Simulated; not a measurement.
**Na3Bi (model cell, started as anti-ReO3 type): phonons and vibrational spectra**

How does Na3Bi (model cell, started as anti-ReO3 type) vibrate, and is this structure a minimum?

Calculated with an electronic-structure code; DFT PBEsol, scalar-relativistic, plane waves, PAW; PAW set soft_1.

The structure was built from a prototype and need not be the compound's stable phase.

## (1) Set-up

Symmetry: Pm-3m, No. 221, cubic system. The conventional cell has a = 5.976 Å, b = 5.976 Å, c = 5.976 Å, α = 90.00°, β = 90.00°, γ = 90.00°. Nearest to Bi lie 6 Na at 2.99 Å. Nearest to Na lie 2 Bi at 2.99 Å. Farther neighbours are not listed.

Structure file:

```cif
data_structure
_symmetry_space_group_name_H-M 'Pm-3m'
_symmetry_Int_Tables_number 221
_cell_length_a 5.9760
_cell_length_b 5.9760
_cell_length_c 5.9760
_cell_angle_alpha 90.000
_cell_angle_beta 90.000
_cell_angle_gamma 90.000
_cell_volume 213.42
loop_
_atom_site_label
_atom_site_type_symbol
_atom_site_symmetry_multiplicity
_atom_site_Wyckoff_symbol
_atom_site_fract_x
_atom_site_fract_y
_atom_site_fract_z
_atom_site_occupancy
Bi1 Bi 1 a 0.00000 0.00000 0.00000 1
Na1 Na 3 d 0.50000 0.00000 0.00000 1
```

## (2) Bringing the structure to rest

The cell and atoms are relaxed, since residual forces and stress would shift the frequencies.

Input file input.yaml:

```yaml
crystal:
  lattice:
    - [5.976, 0.0, 0.0]
    - [0.0, 5.976, 0.0]
    - [0.0, 0.0, 5.976]
  atoms:
    - { symbol: Bi, position: [0.0, 0.0, 0.0] }
    - { symbol: Na, position: [0.5, 0.0, 0.0] }
    - { symbol: Na, position: [0.0, 0.5, 0.0] }
    - { symbol: Na, position: [0.0, 0.0, 0.5] }
kpoints:
  mp_grid: { grid: [6, 6, 6] }
hamiltonian:
  xc: pbesol
  pseudopotentials: { kind: paw, paw: { folder: soft_1 }, xc_functional: pbe }
scf:
  occupations: { method: gaussian, width: 0.02 }
output:
  forces: true
  stress: true
  eigenvalues: true
  write_density: true
  write_potential: true
  elf: true
  volumetric_format: npy
relax:
  adjacent_minimum: "off"
  f_tol: 0.005
  max_steps: 80
  cell: { stress_tol: 0.05 }
```

Started as:

```
dft run input.yaml --threads 4 --pin off --max-ram 10240MiB --backend cpu --events-out ev --progress --plain --runs-dir out
```

Numbers of over 12 decimals in the logs are rounded to 6 here.

What it wrote:

```text
Engine: dft, x86_64-unknown-linux-gnu
Pseudopotentials: kind: paw
Pseudopotential: Bi, paw, valence charge 15, recommended cutoff 420 eV (normal), soft_1/Bi.paw
Pseudopotential: Na, paw, valence charge 9, recommended cutoff 420 eV (normal), soft_1/Na.paw
Functional definition: PBEsol
  exchange = pbesol_x
  correlation = pbesol_c
Crystal: 4 atoms, lattice volume = 213.418 Å³
Basis set: ecut = 420 eV, 4139 PW (Γ), exchange–correlation on 80×80×80 points (8 copies of the dense FFT grid, shifted against one another)
Bands: 26, of which v1, the nominal top of the filled ones, is band 21 counted from 1 (20 counted from 0)
Symmetry: 48 space group operations
Space group: Pm-3m (ITA 221), of the structure as read, at distance tolerance 6.0e-5 Å
k-points: 20 of 216
Non-local potential: Bi, projectors of the file, l = 0: 2, l = 1: 2, l = 2: 2, l = 3: 1
Non-local potential: Na, projectors of the file, l = 0: 3, l = 1: 2, l = 2: 1
PAW form: soft (Blöchl's): semilocal exchange-correlation on the pseudo side does not see the compensation charge
PAW frozen core: Bi, regenerated for the run's functional, and the local potential with it (the file was generated under x = pbe(κ = 0.804, μ = 0.219515), c = pbe(β = 0.066725))
PAW frozen core: Na, regenerated for the run's functional, and the local potential with it (the file was generated under x = pbe(κ = 0.804, μ = 0.219515), c = pbe(β = 0.066725))
PAW one-centre angular grid: Bi, 590 points (default); XC on 64 Gauss nodes
PAW one-centre angular grid: Na, 110 points (default); XC on 64 Gauss nodes
Initial density: superposition of atomic densities (chi_scale 0.1, normalization cell, long waves kept (reshape's long-wave potential 0.01 eV rms))
Initial wavefunctions: pseudopotential atomic-orbital guess
Functional: x = pbesol(κ = 0.804, μ = 0.123457), c = pbesol(β = 0.046)
SCF iter   1: F=—  HF=-16673.549613 eV  |F-HF|=—  |Δ(HF+E_count)|=         —  Δρ=2.87e-2  dr2=1.85e0  ethr=3.10e-3  ⟨swp⟩=8.2  Hψ=2456  notcnv=0
preconditioner: auto → Resta (q_TF=auto, 2.081 Å⁻¹)  ε∞=3.4  [insulator: Δε(μ)=0.453 eV  Ē_g=4.012 eV  σ=0.020 eV  W_gap=1.00  n_scr=26 (ndim 8)  ℏωp=6.2 eV  f_vac=0.228  D(μ)=0.00/eV (n_scr^D=0)  ε∞_Penn≈3.4]
SCF iter   2: F=—  HF=-16672.901404 eV  |F-HF|=—  |Δ(HF+E_count)|=   6.48e-1  Δρ=1.07e-2  dr2=4.83e-1  ethr=3.10e-3  ⟨swp⟩=2.8  Hψ=1145  notcnv=0  defer=20
SCF iter   3: F=—  HF=-16672.775215 eV  |F-HF|=—  |Δ(HF+E_count)|=   1.26e-1  Δρ=3.26e-3  dr2=8.07e-2  ethr=1.15e-3  ⟨swp⟩=3.1  Hψ=922  notcnv=0  defer=20
SCF iter   4: F=—  HF=-16672.762835 eV  |F-HF|=—  |Δ(HF+E_count)|=   1.24e-2  Δρ=7.88e-4  dr2=3.86e-3  ethr=1.92e-4  ⟨swp⟩=2.0  Hψ=630  notcnv=0  defer=20
SCF iter   5: F=—  HF=-16672.767112 eV  |F-HF|=—  |Δ(HF+E_count)|=   4.28e-3  Δρ=1.77e-4  dr2=1.89e-4  ethr=9.20e-6  ⟨swp⟩=2.6  Hψ=672  notcnv=0  defer=20
SCF iter   6: F=—  HF=-16672.767960 eV  |F-HF|=—  |Δ(HF+E_count)|=   8.49e-4  Δρ=6.57e-5  dr2=2.06e-5  ethr=4.49e-7  ⟨swp⟩=2.2  Hψ=671  notcnv=0  defer=20
SCF iter   7: F=—  HF=-16672.767995 eV  |F-HF|=—  |Δ(HF+E_count)|=   3.44e-5  Δρ=3.88e-5  dr2=3.48e-6  ethr=4.89e-8  ⟨swp⟩=2.2  Hψ=928  notcnv=0  defer=19
SCF iter   8: F=—  HF=-16672.768023 eV  |F-HF|=—  |Δ(HF+E_count)|=   2.82e-5  Δρ=1.03e-5  dr2=3.25e-7  ethr=8.28e-9  ⟨swp⟩=2.5  Hψ=944  notcnv=0  defer=19
SCF iter   9: F=-16672.768028 eV  HF=-16672.768027 eV  |F-HF|=1.79e-7  |Δ(HF+E_count)|=   4.69e-6  Δρ=2.65e-6  dr2=1.79e-8  ethr=2.38e-10  ⟨swp⟩=16.1  Hψ=3890  notcnv=0
SCF 1 converged in 9 iterations: F = -16672.768028 eV  dr2 = 1.79e-8
  greatest PAW one-centre occupation: 0.999 electrons in one spin orbital (limit 2), on the Na atom at site 3 (counted from 0), in its partial waves of l = 0
relax step   1: F+E_penalty+E_count = -16672.76802761 eV  Δ(F+E_penalty+E_count) = +0.000e0 eV  max|allowed force component| = 2.316e-29 eV/Å  Δτ_max = 0.0000 Å  P = +0.391 GPa  Ω = 213.418 Å³  (9 SCF iters, dr2 threshold 1.00e-7 eV, accepted)
Crystal: 4 atoms, lattice volume = 216.784 Å³
Basis set: ecut = 420 eV, 4169 PW (Γ), exchange–correlation on 80×80×80 points (8 copies of the dense FFT grid, shifted against one another)
Initial density: handed on by an earlier stage of this run
Initial wavefunctions: those handed on with the density
iter 1 solved again at ethr=6.25e-7 eV; its pass at ethr=3.10e-3 eV (dr2=2.62e-4 eV) is discarded
SCF iter   1: F=—  HF=-16672.774516 eV  |F-HF|=—  |Δ(HF+E_count)|=         —  Δρ=2.86e-4  dr2=2.76e-4  ethr=6.25e-7  ⟨swp⟩=3.0  Hψ=3208  notcnv=0
preconditioner: auto → Resta (q_TF=auto, 2.075 Å⁻¹)  ε∞=2.4  [insulator: Δε(μ)=0.353 eV  Ē_g=6.023 eV  σ=0.020 eV  W_gap=1.00  n_scr=26 (ndim 8)  ℏωp=7.1 eV  f_vac=0.409  D(μ)=0.00/eV (n_scr^D=0)  ε∞_Penn≈2.4]
SCF iter   2: F=—  HF=-16672.774418 eV  |F-HF|=—  |Δ(HF+E_count)|=   9.80e-5  Δρ=1.43e-4  dr2=1.08e-4  ethr=6.25e-7  ⟨swp⟩=2.3  Hψ=887  notcnv=0
SCF iter   3: F=—  HF=-16672.774427 eV  |F-HF|=—  |Δ(HF+E_count)|=   9.46e-6  Δρ=4.39e-5  dr2=1.38e-5  ethr=2.57e-7  ⟨swp⟩=2.0  Hψ=577  notcnv=0
SCF iter   4: F=—  HF=-16672.774437 eV  |F-HF|=—  |Δ(HF+E_count)|=   1.01e-5  Δρ=1.40e-5  dr2=1.06e-6  ethr=3.28e-8  ⟨swp⟩=3.0  Hψ=880  notcnv=0
SCF iter   5: F=-16672.774442 eV  HF=-16672.774441 eV  |F-HF|=4.20e-7  |Δ(HF+E_count)|=   4.04e-6  Δρ=6.48e-6  dr2=1.20e-7  ethr=9.08e-10  ⟨swp⟩=12.4  Hψ=4053  notcnv=0
SCF 2 converged in 5 iterations: F = -16672.774442 eV  dr2 = 1.20e-7
  Residual-converged pass: ⟨swp⟩=1.0  Hψ=600  notcnv=0  max |occ|·‖R‖ = 6.9e-9 eV (tolerance 1.0e-8 eV)  dr2=1.20e-7  dr2_onsite=2.27e-8  max |Δocc| = 1.1e-41
  greatest PAW one-centre occupation: 0.999 electrons in one spin orbital (limit 2), on the Na atom at site 2 (counted from 0), in its partial waves of l = 0
relax step   2: F+E_penalty+E_count = -16672.77444154 eV  Δ(F+E_penalty+E_count) = -6.414e-3 eV  max|allowed force component| = 6.326e-29 eV/Å  Δτ_max = 0.0000 Å  P = +0.228 GPa  Ω = 216.784 Å³  energy of the carried Pulay correction = -6.105e-5 eV  (5 SCF iters, dr2 threshold 3.81e-7 eV, accepted)
Crystal: 4 atoms, lattice volume = 221.668 Å³
Basis set: ecut = 420 eV, 4385 PW (Γ), exchange–correlation on 80×80×80 points (8 copies of the dense FFT grid, shifted against one another)
iter 1 solved again at ethr=1.20e-6 eV; its pass at ethr=3.10e-3 eV (dr2=5.05e-4 eV) is discarded
SCF iter   1: F=—  HF=-16672.778012 eV  |F-HF|=—  |Δ(HF+E_count)|=         —  Δρ=4.02e-4  dr2=5.66e-4  ethr=1.20e-6  ⟨swp⟩=2.0  Hψ=3228  notcnv=0
preconditioner: auto → Resta (q_TF=auto, 2.068 Å⁻¹)  ε∞=2.4  [insulator: Δε(μ)=0.355 eV  Ē_g=5.976 eV  σ=0.020 eV  W_gap=1.00  n_scr=26 (ndim 8)  ℏωp=7.1 eV  f_vac=0.414  D(μ)=0.00/eV (n_scr^D=0)  ε∞_Penn≈2.4]
SCF iter   2: F=—  HF=-16672.777934 eV  |F-HF|=—  |Δ(HF+E_count)|=   7.78e-5  Δρ=1.99e-4  dr2=2.20e-4  ethr=1.20e-6  ⟨swp⟩=3.0  Hψ=919  notcnv=0
SCF iter   3: F=—  HF=-16672.777963 eV  |F-HF|=—  |Δ(HF+E_count)|=   2.84e-5  Δρ=6.33e-5  dr2=3.12e-5  ethr=5.24e-7  ⟨swp⟩=2.0  Hψ=576  notcnv=0
SCF iter   4: F=—  HF=-16672.777959 eV  |F-HF|=—  |Δ(HF+E_count)|=   3.46e-6  Δρ=1.98e-5  dr2=2.29e-6  ethr=7.43e-8  ⟨swp⟩=3.0  Hψ=880  notcnv=0
SCF iter   5: F=—  HF=-16672.777969 eV  |F-HF|=—  |Δ(HF+E_count)|=   9.53e-6  Δρ=9.94e-6  dr2=2.88e-7  ethr=5.45e-9  ⟨swp⟩=3.0  Hψ=905  notcnv=0
SCF iter   6: F=-16672.777970 eV  HF=-16672.777970 eV  |F-HF|=3.03e-7  |Δ(HF+E_count)|=   1.17e-6  Δρ=2.58e-6  dr2=2.64e-8  ethr=3.08e-10  ⟨swp⟩=11.6  Hψ=3749  notcnv=0
SCF 3 converged in 6 iterations: F = -16672.777970 eV  dr2 = 2.64e-8
relax step   3: F+E_penalty+E_count = -16672.77797010 eV  Δ(F+E_penalty+E_count) = -3.529e-3 eV  max|allowed force component| = 1.021e-29 eV/Å  Δτ_max = 0.0000 Å  P = +0.013 GPa  Ω = 221.668 Å³  energy of the carried Pulay correction = -1.480e-4 eV  (6 SCF iters, dr2 threshold 1.30e-7 eV, accepted)
Basis set: ecut = 420 eV, 4385 PW (Γ), exchange–correlation on 90×90×90 points (8 copies of the dense FFT grid, shifted against one another)
Initial wavefunctions: pseudopotential atomic-orbital guess (no wavefunctions were taken with the density)
iter 1 solved again at ethr=8.07e-7 eV; its pass at ethr=3.10e-3 eV (dr2=3.39e-4 eV) is discarded
SCF iter   1: F=—  HF=-16672.771242 eV  |F-HF|=—  |Δ(HF+E_count)|=         —  Δρ=1.69e-4  dr2=7.42e-5  ethr=8.07e-7  ⟨swp⟩=3.0  Hψ=3596  notcnv=0
preconditioner: auto → Resta (q_TF=auto, 2.068 Å⁻¹)  ε∞=2.4  [insulator: Δε(μ)=0.367 eV  Ē_g=5.984 eV  σ=0.020 eV  W_gap=1.00  n_scr=26 (ndim 8)  ℏωp=7.1 eV  f_vac=0.409  D(μ)=0.00/eV (n_scr^D=0)  ε∞_Penn≈2.4]
SCF iter   2: F=—  HF=-16672.775827 eV  |F-HF|=—  |Δ(HF+E_count)|=   4.59e-3  Δρ=8.36e-5  dr2=7.18e-6  ethr=1.77e-7  ⟨swp⟩=2.1  Hψ=682  notcnv=0
SCF iter   3: F=—  HF=-16672.777094 eV  |F-HF|=—  |Δ(HF+E_count)|=   1.27e-3  Δρ=5.50e-5  dr2=5.45e-6  ethr=1.71e-8  ⟨swp⟩=2.2  Hψ=645  notcnv=0
SCF iter   4: F=—  HF=-16672.777991 eV  |F-HF|=—  |Δ(HF+E_count)|=   8.97e-4  Δρ=2.36e-5  dr2=3.46e-6  ethr=1.30e-8  ⟨swp⟩=2.6  Hψ=667  notcnv=0
SCF iter   5: F=—  HF=-16672.778094 eV  |F-HF|=—  |Δ(HF+E_count)|=   1.02e-4  Δρ=1.27e-5  dr2=1.97e-6  ethr=8.25e-9  ⟨swp⟩=2.1  Hψ=601  notcnv=0
SCF iter   6: F=—  HF=-16672.778108 eV  |F-HF|=—  |Δ(HF+E_count)|=   1.41e-5  Δρ=5.53e-6  dr2=3.78e-7  ethr=4.69e-9  ⟨swp⟩=2.1  Hψ=582  notcnv=0
SCF iter   7: F=—  HF=-16672.778108 eV  |F-HF|=—  |Δ(HF+E_count)|=   2.61e-8  Δρ=3.10e-6  dr2=1.35e-7  ethr=9.00e-10  ⟨swp⟩=2.0  Hψ=580  notcnv=0
SCF iter   8: F=—  HF=-16672.778108 eV  |F-HF|=—  |Δ(HF+E_count)|=   5.06e-8  Δρ=1.13e-6  dr2=1.45e-8  ethr=3.22e-10  ⟨swp⟩=2.0  Hψ=580  notcnv=0
SCF iter   9: F=—  HF=-16672.778108 eV  |F-HF|=—  |Δ(HF+E_count)|=   3.22e-8  Δρ=4.76e-7  dr2=1.03e-9  ethr=3.44e-11  ⟨swp⟩=2.0  Hψ=618  notcnv=0
SCF iter  10: F=-16672.778108 eV  HF=-16672.778108 eV  |F-HF|=3.27e-11  |Δ(HF+E_count)|=   2.47e-9  Δρ=4.90e-8  dr2=1.17e-11  ethr=1.00e-12  ⟨swp⟩=5.0  Hψ=2623  notcnv=0
SCF 4 converged in 10 iterations: F = -16672.778108 eV  dr2 = 1.17e-11
relax step   4: F+E_penalty+E_count = -16672.77810797 eV  Δ(F+E_penalty+E_count) = -1.379e-4 eV  max|allowed force component| = 7.482e-30 eV/Å  Δτ_max = 0.0000 Å  P = +0.013 GPa  Ω = 221.668 Å³  stress off target by 1.27e-2 GPa  SCF on the basis re-selected at this cell (its energy is not comparable with the rows above)  (10 SCF iters)
basis re-selected at this cell: Δ(F+E_penalty+E_count) = -1.379e-4 eV, ΔP = -0.000 GPa vs the last step (what re-selecting the basis moved, of the pressure what is left beyond the Pulay correction that the steps carried, after the strain that the cell walked since its last selection, with what the two solves' SCF thresholds leave and, on support functions, any second-order correction that the steps lacked; it is no measure of the basis error at this ecutwfc). The dense FFT grid was sized anew with the basis: this SCF ran on 45×45×45 points, the steps before it on 40×40×40, so part of this shift can come from that change (see relax.cell in the input reference). [rest of the remark cut]
WARN: The input density's exchange-correlation potential varies sharply where the density is thin. Do not read a vacuum level from v_tot or v_xc, or from such a field of the output density. On a cell that repeats whose density bears no net charge and no dipole along the vacuum's axis use v_es (v_loc + v_h of the components); under efield.dipole_correction with no amplitude use v_es + v_field, which holds any external [...]
SCF converged after 10 iterations
Free energy (F): -16672.778108 eV
Harris-Foulkes:  -16672.778108 eV  (|F-HF|=3.27e-11)
Internal energy: -16672.778108 eV  (E = F + TS)
E sigma→0 (E₀):  -16672.778108 eV
Fermi energy:    0.668645 eV
--- Per-component energies (eV) ---
  E_band       = -948.417800
  E_kinetic    = 596.156801
  E_local      = -7844.579837  (includes V_loc(G=0)·N_el)
  E_nonlocal   = 1245.817978
  E_hartree    = 2958.278886
  E_xc         = -256.959195
  E_vxc        = -269.032220  (∫ρ·V_xc dr)
  E_paw        = -11362.818042  (= ΣΔE_a)
  E_vpaw       = -593.338680  (= ΣTr[D̂ρ^β])
  E_aug_tail   = 0.000237  (compensation charges beyond the density's cutoff)
  E_ewald      = -2008.928812
  E_core_change = 0.253876  (= ΣΔE_core)
  E_smearing   = -0.000000  (= −TS)
  E_closure    = 0.000000  (closes the sum)
  Σ components = -16672.778108   (vs F -16672.778108, Δ=0.00e0)
--- Forces (eV/Å), atoms counted from 1 ---
  atom   1  Bi    -0.00000000    -0.00000000    -0.00000000
  atom   2  Na    -0.00000000    -0.00000000     0.00000000
  atom   3  Na    -0.00000000    -0.00000000     0.00000000
  atom   4  Na     0.00000000    -0.00000000     0.00000000
  max |Σ_I F_I| component: 1.28e-29 eV/Å
--- Stress (GPa, compression-positive) ---
        0.012678       0.000000       0.000000
        0.000000       0.012678      -0.000000
        0.000000      -0.000000       0.012678
  P = ⅓ Tr σ = 0.0127 GPa (0.127 kbar)
--- Band table (eV; the first three rows and the last of 20) ---
  k-point 0: bands = [... 17 lower, -8.6017, 0.2999, 0.2999, 0.2999, 0.8410, 3.5715, 3.5715, 5.7544, ... 1 higher]
  k-point 1: bands = [... 17 lower, -8.5911, -0.1015, 0.3247, 0.3247, 1.2190, 3.6824, 3.7404, 5.2888, ... 1 higher]
  k-point 2: bands = [... 17 lower, -8.5698, -0.5362, 0.3770, 0.3770, 1.6736, 3.6219, 4.0065, 4.7288, ... 1 higher]
  k-point 19: bands = [... 17 lower, -8.4762, -0.2925, -0.2925, -0.2925, 2.7596, 2.7596, 2.7596, 3.9988, ... 1 higher]
--- Relaxed structure (3 steps of the walk, 3 accepted, 1 SCFs on fresh bases) ---
  F+E_penalty+E_count = -16672.77810797 eV   max|allowed force component| = 7.482e-30 eV/Å   (the final SCF, on the basis selected at the relaxed cell)
  cell:  # Å, volume = 221.6680 Å³
    - [6.052029, 0, 0]
    - [0, 6.052029, 0.0]
    - [0, 0.0, 6.052029]
  atoms:
    - { symbol: Bi, position: [0, 0, 0] }
    - { symbol: Na, position: [0.5, 0, 0.0] }
    - { symbol: Na, position: [0, 0.5, 0] }
    - { symbol: Na, position: [0, 0, 0.5] }
```

The job ended after 8 s (4 threads of Intel Xeon Platinum 8488C (Sapphire Rapids), shared host; peak memory 0.64 GiB; 28 s of CPU time).

The steps of the relaxation:

| step | energy less that of the first step (eV) | largest force component (eV/Å) | pressure (GPa) | volume (Å³) |
| --- | --- | --- | --- | --- |
| 1 | 0.0000 | 0.0000 | 0.39 | 213.42 |
| 2 | -0.0064 | 0.0000 | 0.23 | 216.78 |
| 3 | -0.0099 | 0.0000 | 0.01 | 221.67 |
| 4* | -0.0101 | 0.0000 | 0.01 | 221.67 |

Relaxation steps marked * repeat the geometry before them on a plane-wave basis chosen anew for their cell, so energy and pressure can jump there.

The run keeps the 48 symmetry operations that it works with, so distortions that break them were not tested.

| conventional cell, symmetrised | before | after | change |
| --- | --- | --- | --- |
| a (Å) | 5.976 | 6.052 | +1.3 % |
| b (Å) | 5.976 | 6.052 | +1.3 % |
| c (Å) | 5.976 | 6.052 | +1.3 % |
| volume (Å³/atom) | 53.35 | 55.42 | +3.9 % |

The relaxed structure:

```xyz
4
Lattice="6.0520 0.0000 0.0000 0.0000 6.0520 0.0000 0.0000 0.0000 6.0520" Properties=species:S:1:pos:R:3 pbc="T T T"
Bi    0.0000    0.0000    0.0000
Na    3.0260    0.0000    0.0000
Na    0.0000    3.0260    0.0000
Na    0.0000    0.0000    3.0260
```

Numbers from this step:

```yaml
pressure: 0.01268 GPa
gap_on_the_k_mesh: 0.3460 eV
volume_per_atom: 55.42 Å³
direct_gap_on_mesh: 0.5412 eV
```

Valence density in the ac plane at fractional y = 0.000, with atoms of Bi and Na within 0.2 Å of it. It is the smooth field of the valence electrons, not physical close to the nuclei.

Ten steps, logarithmic in the rise over the least value, from '_' (0 e/Å³) to '@' (19 e/Å³), each cell a mean:
```
##**==::..__::**@@%%==......--++##
**++--....__..--++==..____..::==++
----::..________..________....::--
......______________________......
..______________________________..
..______________________________..
++--..________________________..==
@@##::________________________==%%
@@##::______________________..++@@
##++..________________________--**
::..__________________________..::
__________________________________
......________________________....
::::....____________________....::
++==::....____..::::..____..::--==
##**==::..__..++####--____..--++**
%%##++::..__::##@@@@++......--**##
```
Columns run along a (6.1 Å), rows up along c (6.1 Å). Atoms in or near the plane, at fractional coordinates: Bi at (0.00, 0.00), Na at (0.50, 0.00), Na at (0.00, 0.50).

Electrostatic potential energy in the ac plane at fractional y = 0.000, with atoms of Bi and Na within 0.2 Å of it. With pseudopotentials it is smooth inside the atoms' cores, unlike the true potential.

Ten even steps from '0' (-68 eV) to '9' (4 eV), each cell a mean:
```
12589983016999731
34799997568999853
67999999999999987
99999999999999999
99999999999999999
99999999999999999
57999999999999986
03899999999999961
02799999999999950
25899999999999973
88999999999999998
99999999999999999
99999999999999999
88999999999999998
46899998789999975
23689985237999742
12489982005999631
```
Columns run along a (6.1 Å; values clipped at the 3rd and 97th percentile), rows up along c (6.1 Å). Atoms in or near the plane, at fractional coordinates: Bi at (0.00, 0.00), Na at (0.50, 0.00), Na at (0.00, 0.50).

ELF in the ac plane at fractional y = 0.000, with atoms of Bi and Na within 0.2 Å of it. It is the smooth field of the valence electrons, not physical close to the nuclei.

Ten even steps from '_' (0.02) to '@' (0.65), each cell a mean:
```
..::++##%%..::%%**##**__++%%**==..
--++**%%@@--__++####::__**@@##**==
**##%%@@@@++____....__..%%@@%%##**
%%%%@@@@@@##::________==%%@@@@@@%%
++++##%%%%##--______..++%%%%%%**++
____..::++++::..____..==++==..____
##++..__..::..________....____::**
**%%==______________________..####
==%%++______________________..##**
%%##::____..__________..______++%%
--..__..::--::______..::--::____::
..::==**##**--..____::++####++--..
%%%%@@@@@@##::______..++%%@@@@@@%%
####%%@@@@**..________::%%@@@@%%##
++**##%%@@==__::++==....##@@%%**++
::--**##%%::..##%%%%++__++%%##++::
..::++##%%..--%%==**##__++%%**--..
```
Columns run along a (6.1 Å), rows up along c (6.1 Å). Atoms in or near the plane, at fractional coordinates: Bi at (0.00, 0.00), Na at (0.50, 0.00), Na at (0.00, 0.50).

In this step the volume went from 53.35 to 55.42 Å³/atom.

(Continued in part 2 of 2.)

[Logs are printed without paths, hosts, clocks, repeated set-up lines and the standing remarks that a program may print on its own settings, such as how far it seeks lower states.]

[Hosts, paths, dates, database ids (printed as entryN), source tags and the programs' standing remarks are cut or masked in the printed files.]
